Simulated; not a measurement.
Entries from a set of simulations; values are calculated unless marked as measured.

```xyz
8
Lattice="4.505 0.484 0.014 -1.731 5.591 0.334 -0.020 0.028 6.288" Properties=species:S:1:pos:R:3 pbc="T T T" subject="A hypothetical structure for HAuS2" method="DFT, PBE, plane-wave PAW, files of the set soft_1, scalar-relativistic, no spin, cell and ions relaxed at zero pressure; PAW set soft_1" program="unnamed code" settings="cutoff 420 eV, 6×5×4 k-mesh, Fermi-Dirac occupations, smearing width 0.05 eV, PAW set soft 1" cost="1 run, 77 s in all on 4 threads of Intel Xeon Platinum 8559C (Emerald Rapids), shared host (the runs of this entry)" notes="Spin-orbit coupling is left out, which can matter for elements this heavy." space_group_relaxed="P-1" conventional_cell="a = 4.531, b = 5.863, c = 6.288 Å; α = 93.6°, β = 90.0°, γ = 101.0°" volume_per_atom="20.45 Å³ (guess 19.46)"
Au    1.378    3.052    3.318
Au   -0.865    2.796    0.167
S    -0.034    1.589    2.064
S     1.854    4.317    1.358
S     2.789    4.514    4.572
S     0.902    1.787    5.279
H     0.168    0.744    4.740
H     2.587    5.360    1.896
```

[Logs are printed without paths, hosts, clocks, repeated set-up lines and the standing remarks that a program may print on its own settings, such as how far it seeks lower states.]

[Hosts, paths, dates, database ids (printed as entryN), source tags and the programs' standing remarks are cut or masked in the printed files.]
